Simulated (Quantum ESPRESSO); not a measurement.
Some values are withheld and marked by numbers in brackets.

```xyz
8
Lattice="2.522 0.000 0.000 1.261 2.184 0.000 0.000 0.000 20.854" Properties=species:S:1:pos:R:3 subject="Angle-resolved view of an H-terminated C(111) film of 6 planes" method="DFT, PBEsol, plane waves, ultrasoft GBRV pseudopotentials, scalar-relativistic" program="Quantum ESPRESSO 7.5" settings_of_one_run="cutoff 544.2 eV, 12×12×1 k-mesh, fd occupations, smearing width 0.02 eV, gbrv-pbesol-1.5, 21 bands, spectral half width 0.2 eV, supercell matrix ([1, 0, 0], [0, 1, 0], [0, 0, 1]), weights of the smooth orbitals' plane-wave coefficients, renormalised" notes="The affinity uses the Kohn–Sham gap, which is too small, so the true affinity is lower and the true ionisation potential usually higher." ionisation_potential="[2]" electron_affinity_kohn_sham="[1]" states_held_at_the_top="-1.13 eV at Γ (48 % on each face); 2.94 eV at Γ (45 % on each face)"
H     0.000    0.000   13.831
C     0.000    0.000   12.714
C     2.522    1.456   12.230
C     2.522    1.456   10.684
C     1.261    0.728   10.169
C     1.261    0.728    8.624
C     0.000    0.000    8.140
H     0.000    0.000    7.022
```

**Question.** What are the withheld values?

[1] electron affinity (Kohn–Sham) (HC3): 0.91 eV. The valence top of an H-terminated C(111) film of 6 planes lies 3.85 eV below the vacuum and the lowest empty level 0.91 eV.
[2] ionisation potential (HC3): 3.85 eV. The valence top of an H-terminated C(111) film of 6 planes lies 3.85 eV below the vacuum and the lowest empty level 0.91 eV.

Wall times in the study that this comes from, which may hold more runs than are used here (PBEsol, HC3, 8 atoms, cutoff 544.2 eV), on shared hosts:

| program | run | k-mesh | hardware | wall time |
| --- | --- | --- | --- | --- |
| Quantum ESPRESSO's pw.x | relaxation of atoms | 12×12×1 | 4 MPI ranks of Intel Xeon Platinum 8488C (Sapphire Rapids) | 38 s |
| Quantum ESPRESSO's pw.x | SCF | 12×12×1 | 4 MPI ranks of Intel Xeon Platinum 8488C (Sapphire Rapids) | 10 s |
| Quantum ESPRESSO's pp.x and average.x | post-processing | 12×12×1 | 1 thread of Intel Xeon Platinum 8488C (Sapphire Rapids) | 2.7 s |
| Quantum ESPRESSO's pw.x | bands at fixed density | – | 4 MPI ranks of Intel Xeon Platinum 8488C (Sapphire Rapids) | 8.9 s |

Each time is that of one step. Some steps read the files of earlier runs, which need not all be listed here.

[Logs are printed without paths, hosts, clocks, repeated set-up lines and the standing remarks that a program may print on its own settings, such as how far it seeks lower states.]

[Hosts, paths, dates, database ids (printed as entryN), source tags and the programs' standing remarks are cut or masked in the printed files.]

[Maps of the electrostatic potential energy from the unnamed code leave out the sawtooth potential of an applied field or a dipole correction, so their vacuum need not be flat; work functions include it.]
